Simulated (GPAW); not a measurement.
## Optical response of MgS (Niningerite)

Wanted: where MgS (Niningerite) starts to absorb, how strongly, and its refractive index.

Calculated with GPAW 26.7.0; DFT, PBE, plane-wave PAW (GPAW data sets), scalar-relativistic, RPA, optical limit.

### 1. The starting structure

Symmetry: Fm-3m, No. 225, cubic system. Conventional cell: a = 5.203 Å, b = 5.203 Å, c = 5.203 Å, α = 90.00°, β = 90.00°, γ = 90.00°. Nearest to S lie 6 Mg at 2.60 Å. Mg has 6 S at 2.60 Å nearest. Farther neighbours and most contacts between anions are not listed.

### 2. Ground state

First the ground state: is it a metal or has it a gap?

This step: DFT, PBE, plane-wave PAW (GPAW data sets), scalar-relativistic, ground state (GPAW 26.7.0).

Contents of gs.py:

```python
from ase import Atoms
from ase.dft.bandgap import bandgap
from gpaw import GPAW, PW, FermiDirac

atoms = Atoms(['S', 'Mg'],
              cell=[[0.000000000000, 2.601650000000, 2.601650000000],
                    [2.601650000000, 0.000000000000, 2.601650000000],
                    [2.601650000000, 2.601650000000, 0.000000000000]],
              scaled_positions=[[0.500000000000, 0.500000000000, 0.500000000000],
                                [0.000000000000, 0.000000000000, 0.000000000000]],
              pbc=[True, True, True])
atoms.calc = GPAW(mode=PW(500), xc='PBE', kpts={'size': (7, 7, 7), 'gamma': True},
                  occupations=FermiDirac(0.05), maxiter=150, txt='gs.txt')
print('energy (eV)', atoms.get_potential_energy())
print('Fermi level (eV)', atoms.calc.get_fermi_level())
print('valence electrons', atoms.calc.get_number_of_electrons())
print('gap (eV)', bandgap(atoms.calc, output=None)[0])
print('direct gap (eV)', bandgap(atoms.calc, direct=True, output=None)[0])
atoms.calc.write('gs.gpw')
```

On the command line:

```
OMP_NUM_THREADS=1 python gs.py
```

Numbers of over 12 decimals in the logs are rounded to 6 here.

Output:

```text
__  _  _
 | _ |_)|_||  |
 |__||  | ||/\| - 26.7.0

Versions:
  Python: 3.12.14
  ASE:    3.29.0
  Numpy:  2.5.5
  Scipy:  1.18.1
  Libxc:  7.0.0

Input parameters:
  mode=PW(ecut=500.0),
  kpts=MonkhorstPack(size=(7, 7, 7), gamma=True),
  maxiter=150,
  occupations=Occupations(name='fermi-dirac', width=0.05, fixmagmom=False),
  xc=XC(name='PBE')

Diagonalizing LCAO Hamiltonian
Converting LCAO to pw mode

               S

       Mg

Atoms  # Å, Bohr magnetons
|   | symbol |        x |        y |        z |    initial magnetic moments |
| 0 |      S | 2.601650 | 2.601650 | 2.601650 | ( 0.0000,  0.0000,  0.0000) |
| 1 |     Mg | 0.000000 | 0.000000 | 0.000000 | ( 0.0000,  0.0000,  0.0000) |

Unit cell  # Å
| periodic |        x |        y |        z |  lengths |    angles |
|      yes | 0.000000 | 2.601650 | 2.601650 | 3.679289 | 60.000000 |
|      yes | 2.601650 | 0.000000 | 2.601650 | 3.679289 | 60.000000 |
|      yes | 2.601650 | 2.601650 | 0.000000 | 3.679289 | 60.000000 |

Number of symmetries: 48
Symmetry operations  # r_c * U_cc + t_c -> r_c
|    | kind |            matrix            |
|  0 |  σ   |  1, 0, 0,  1, 0,-1,  1,-1, 0 |
|  1 |  C2  |  1, 0, 0,  1,-1, 0,  1, 0,-1 |
|  2 |  E   |  1, 0, 0,  0, 1, 0,  0, 0, 1 |
|  3 |  σ   |  1, 0, 0,  0, 0, 1,  0, 1, 0 |
|  4 |  C4  |  1, 0,-1,  1, 0, 0,  1,-1, 0 |
|  5 |  S6  |  1, 0,-1,  1,-1, 0,  1, 0, 0 |
|  6 |  σ   |  1, 0,-1,  0, 1,-1,  0, 0,-1 |
|  7 |  C3  |  1, 0,-1,  0, 0,-1,  0, 1,-1 |
|  8 |  S6  |  1,-1, 0,  1, 0, 0,  1, 0,-1 |
|  9 |  C4  |  1,-1, 0,  1, 0,-1,  1, 0, 0 |
| 10 |  C3  |  1,-1, 0,  0,-1, 1,  0,-1, 0 |
| 11 |  σ   |  1,-1, 0,  0,-1, 0,  0,-1, 1 |
| 12 |  σ   |  0, 1, 0,  1, 0, 0,  0, 0, 1 |
| 13 |  C4  |  0, 1, 0,  0, 1,-1, -1, 1, 0 |
| 14 |  C3  |  0, 1, 0,  0, 0, 1,  1, 0, 0 |
| 15 |  S6  |  0, 1, 0, -1, 1, 0,  0, 1,-1 |
| 16 |  C2  |  0, 1,-1,  1, 0,-1,  0, 0,-1 |
| 17 |  σ   |  0, 1,-1,  0, 1, 0, -1, 1, 0 |
| 18 |  S4  |  0, 1,-1,  0, 0,-1,  1, 0,-1 |
| 19 |  C4  |  0, 1,-1, -1, 1, 0,  0, 1, 0 |
| 20 |  C3  |  0, 0, 1,  1, 0, 0,  0, 1, 0 |
| 21 |  σ   |  0, 0, 1,  0, 1, 0,  1, 0, 0 |
| 22 |  S6  |  0, 0, 1,  0,-1, 1, -1, 0, 1 |
| 23 |  C4  |  0, 0, 1, -1, 0, 1,  0,-1, 1 |
| 24 |  S4  |  0, 0,-1,  1, 0,-1,  0, 1,-1 |
| 25 |  C3  |  0, 0,-1,  0, 1,-1,  1, 0,-1 |
| 26 |  C2  |  0, 0,-1,  0,-1, 0, -1, 0, 0 |
| 27 |  S6  |  0, 0,-1, -1, 0, 0,  0,-1, 0 |
| 28 |  S4  |  0,-1, 1,  1,-1, 0,  0,-1, 0 |
| 29 |  C4  |  0,-1, 1,  0, 0, 1, -1, 0, 1 |
| 30 |  C2  |  0,-1, 1,  0,-1, 0,  1,-1, 0 |
| 31 |  σ   |  0,-1, 1, -1, 0, 1,  0, 0, 1 |
| 32 |  C3  |  0,-1, 0,  1,-1, 0,  0,-1, 1 |
| 33 |  S6  |  0,-1, 0,  0, 0,-1, -1, 0, 0 |
| 34 |  S4  |  0,-1, 0,  0,-1, 1,  1,-1, 0 |
| 35 |  C2  |  0,-1, 0, -1, 0, 0,  0, 0,-1 |
| 36 |  C2  | -1, 1, 0,  0, 1, 0,  0, 1,-1 |
| 37 |  S6  | -1, 1, 0,  0, 1,-1,  0, 1, 0 |
| 38 |  S4  | -1, 1, 0, -1, 0, 1, -1, 0, 0 |
| 39 |  C3  | -1, 1, 0, -1, 0, 0, -1, 0, 1 |
| 40 |  S6  | -1, 0, 1,  0, 0, 1,  0,-1, 1 |
| 41 |  C2  | -1, 0, 1,  0,-1, 1,  0, 0, 1 |
| 42 |  C3  | -1, 0, 1, -1, 1, 0, -1, 0, 0 |
| 43 |  S4  | -1, 0, 1, -1, 0, 0, -1, 1, 0 |
| 44 |  C2  | -1, 0, 0,  0, 0,-1,  0,-1, 0 |
| 45 |  i   | -1, 0, 0,  0,-1, 0,  0, 0,-1 |
| 46 |  σ   | -1, 0, 0, -1, 1, 0, -1, 0, 1 |
| 47 |  C2  | -1, 0, 0, -1, 0, 1, -1, 1, 0 |

BZ-sampling:
  Number of BZ points: 343
  Number of IBZ points: 20

  Monkhorst-Pack size: [7, 7, 7]
  Monkhorst-Pack shift: [0, 0, 0]

K-points  # in reciprocal-cell coordinates
|     |                                coordinates |     weight |
|   0 | (  0.00000000,   0.00000000,   0.00000000) | 0.00291545 |
|   1 | (  0.14285714,   0.14285714,   0.00000000) | 0.01749271 |
|   2 | (  0.14285714,   0.14285714,   0.14285714) | 0.02332362 |
|   3 | (  0.28571429,   0.14285714,   0.14285714) | 0.03498542 |
|   4 | (  0.28571429,   0.28571429,   0.00000000) | 0.01749271 |
|   5 | (  0.28571429,   0.28571429,   0.14285714) | 0.06997085 |
|   6 | (  0.28571429,   0.28571429,   0.28571429) | 0.02332362 |
|   7 | (  0.42857143,  -0.28571429,  -0.28571429) | 0.03498542 |
|   8 | (  0.42857143,   0.28571429,  -0.42857143) | 0.13994169 |
|   9 | (  0.42857143,   0.28571429,  -0.28571429) | 0.06997085 |
| ... |                                            |            |
|  19 | (  0.42857143,   0.42857143,   0.42857143) | 0.02332362 |

Plane wave coefficients: 911
Cutoff: 500.0 eV

Spin-components: 1 (collinear spins)
Bands:           12
Projectors:      10
Spin-degeneracy: 2
Datatype:        complex128

Parallelization:
  kpt:    1
  domain: 1
  band:   1

Density:
  Valence electrons: 16.0
  Components: 1
  Grid points: [20 20 20]
  Charge: 0.0  # |e|

Potential:
  Grid points: [20 20 20]

species:
  S:
    name:    Sulfur
    id:
    Z:       16.0
    valence: 6
    core:    10
    charge:  0.0  # [|e|]
    compensation charges:
      type: gauss
      rc: 0.24  # [Å]
      lmax: 2
    cutoffs:
      filter: 1.77  # [Å]
      core: 1.66  # [Å]
    projectors
    | kind |    occ | energy [eV] | rcut [Å] |
    |   3s |  2.000 |     -17.254 |    0.974 |
    |   3p |  4.000 |      -7.008 |    0.979 |
    |    s |        |       9.957 |    0.974 |
    |    p |        |      20.203 |    0.979 |
    |    d |        |       0.000 |    0.900 |

    Using partial waves for S as LCAO basis

  Mg:
    name:    Magnesium
    id:
    Z:       12.0
    valence: 10
    core:    2
    charge:  0.0  # [|e|]
    compensation charges:
      type: gauss
      rc: 0.33  # [Å]
      lmax: 2
    cutoffs:
      filter: 1.86  # [Å]
      core: 0.54  # [Å]
    projectors
    | kind |    occ | energy [eV] | rcut [Å] |
    |   2s |  2.000 |     -79.840 |    1.090 |
    |   3s |  2.000 |      -4.705 |    1.090 |
    |   2p |  6.000 |     -46.613 |    1.085 |
    |   3p |  0.000 |      -1.330 |    1.085 |
    |    d |        |       0.000 |    1.037 |

    Using partial waves for Mg as LCAO basis

Reference energy: -16307.264786  # eV

eigensolver:
  PPCG
  Converge bands: occupied
  niter=2

density mixing:
  MSR1-Mixer
  Pratt-step length: 0.05
  Maximum mixing coefficient: 0.75
  Old densities: 10
  SVD Regularization: 0.005
  Good broyden scale: 1.0
  Trust region scale: 1.0
  Backstep threshold: 4.0
  History deletion threshold: 6.0
  Fourier metric: weight=20.0, sigma=0.015

occupation numbers:
  Fermi-Dirac:
    width: 0.0500  # eV

poisson solver:
  ecut: 4000.0  # eV

xc functional:
  name: PBE with 2 nearest neighbor stencil

convergence criteria:
- Maximum [total energy] change in last 3 cyles: 0.0005 eV / valence electron
- Maximum integral of absolute [dens]ity change: 0.0001 electrons / valence electron
- Maximum integral of absolute [eigenst]ate change: 4e-08 eV^2 / valence electron
maximum number of iterations: 150

SCF iterations
|iter     |      energy | eigst |  dens |
|iter:   1||   -8.895947 | +0.12 |       |
|iter:   2||   -8.832044 | -2.20 | -1.15 |
|iter:   3||   -8.582955 | -1.24 | -1.18 |
|iter:   4||   -8.589253 | -2.60 | -1.77 |
|iter:   5||   -8.590949c| -3.30 | -2.17 |
|iter:   6||   -8.590966c| -5.37 | -3.36 |
|iter:   7||   -8.590969c| -6.31 | -3.79 |
|iter:   8||   -8.590969c| -8.11c| -4.76c|

Converged in 8 steps
SCF loop duration: 2.899 s (0.362 s/step)
Energy contributions relative to reference atoms: (reference = -16307.264786)

Energy contributions:
  Kinetic:           7.332313
  Coulomb:          -6.000458
  Zero:              0.020979
  External:          0.000000
  Xc:               -9.943803
  Entropy:          -0.000000
  Spinorbit:         0.000000
  ----------------------------
  Free energy:      -8.590969
  Extrapolated:     -8.590969

dipole moment: (-7.470902, -7.470902, -7.470902)  # |e|*Ang

Fermi level: 5.864
Eigenvalues  # (at kpt = [0.000, 0.000, 0.000])
| band index |      eig [eV] | occ [0-2] |
|          0 |       -70.202 |     2.000 |
|          1 |       -36.977 |     2.000 |
|          2 |       -36.977 |     2.000 |
|          3 |       -36.977 |     2.000 |
|          4 |        -8.029 |     2.000 |
|          5 |         4.635 |     2.000 |
|          6 |         4.635 |     2.000 |
|          7 |         4.635 |     2.000 |
|          8 |         8.359 |     0.000 |
|          9 |        12.558 |     0.000 |
|         10 |        17.891 |     0.000 |
|         11 |        17.891 |     0.000 |

Gap: 3.007 eV
Transition (v -> c):
  (s=0, k=0, n=7, [0.00, 0.00, 0.00]) -> (s=0, k=16, n=8, [0.43, 0.43, 0.00])
Direct/indirect transitions are different
Direct gap: 3.724 eV
Transition at: (s=0, k=0, n=7, [0.00, 0.00, 0.00])

--- standard output ---
energy (eV) -8.590969
Fermi level (eV) 5.863697
valence electrons 16.0
gap (eV) 3.007050
direct gap (eV) 3.724336
```

It took 4.5 s on 1 thread of Arm Neoverse V1, shared host; peak memory 0.13 GiB.

This step gave:

| Property | Result |
| --- | --- |
| energy | -8.591 eV |
| Fermi energy | 5.864 eV |
| gap on the k-mesh | 3.007 eV |
| direct gap on the mesh | 3.724 eV |
| electrons | 16 |

There is a gap, 3.01 eV on this mesh (points off the mesh can give less), so no carriers' term is needed.

### 3. Bands for the response

The response needs many more empty bands than the density does.

This step: DFT, PBE, plane-wave PAW (GPAW data sets), scalar-relativistic, bands at fixed density (GPAW 26.7.0).

Contents of nscf.py:

```python
from ase.dft.bandgap import bandgap
from gpaw import GPAW, FermiDirac

calc = GPAW('gs.gpw').fixed_density(kpts={'size': (12, 12, 12), 'gamma': True}, nbands=34, convergence={'bands': 28},
                                    occupations=FermiDirac(0.001), txt='nscf.txt')
print('gap (eV)', bandgap(calc, output=None)[0])
print('direct gap (eV)', bandgap(calc, direct=True, output=None)[0])
print('top band over the Fermi level (eV)', min(calc.get_eigenvalues(kpt=k)[27] for k in range(len(calc.get_ibz_k_points()))) - calc.get_fermi_level())
calc.write('full.gpw', mode='all')
```

On the command line:

```
OMP_NUM_THREADS=1 python nscf.py
```

Output:

```text
Diagonalizing LCAO Hamiltonian
Converting LCAO to pw mode
convergence criteria:
- Maximum integral of absolute [eigenst]ate change: 4e-08 eV^2 / valence electron
maximum number of iterations: 150

SCF iterations
|iter     |      energy | eigst |  dens |
|iter:   1||             | +3.23 |       |
|iter:   2||             | +1.71 |       |
|iter:   3||             | -0.00 |       |
|iter:   4||             | -1.41 |       |
|iter:   5||             | -2.91 |       |
|iter:   6||             | -4.17 |       |
|iter:   7||             | -5.63 |       |
|iter:   8||             | -6.68 |       |
|iter:   9||             | -7.59c|       |
SCF steps: 9
  __  _  _
 | _ |_)|_||  |
 |__||  | ||/\| - 26.7.0

Versions:
  Python: 3.12.14
  ASE:    3.29.0
  Numpy:  2.5.5
  Scipy:  1.18.1
  Libxc:  7.0.0

Input parameters:
  mode=PW(ecut=500.0),
  convergence={'bands': 28},
  gpts=array([20, 20, 20]),
  kpts=MonkhorstPack(size=(12, 12, 12), gamma=True),
  maxiter=150,
  nbands=34,
  occupations=Occupations(name='fermi-dirac', width=0.001, fixmagmom=False),
  parallel={},
  xc=XC(name='PBE')

--- standard output ---
gap (eV) 2.793744
direct gap (eV) 3.724336
top band over the Fermi level (eV) 28.393500
```

The job ended after 32 s (1 thread; peak memory 0.18 GiB).

Read-outs, printed or worked out from the files:

| Property | Result |
| --- | --- |
| gap on the k-mesh | 2.794 eV |

(Continued in part 2 of 2.)

[Machine, clock and banner lines and Python warnings are left out of the logs.]

[Logs are printed without paths, hosts, clocks, repeated set-up lines and the standing remarks that a program may print on its own settings, such as how far it seeks lower states.]

[Hosts, paths, dates, database ids (printed as entryN), source tags and the programs' standing remarks are cut or masked in the printed files.]
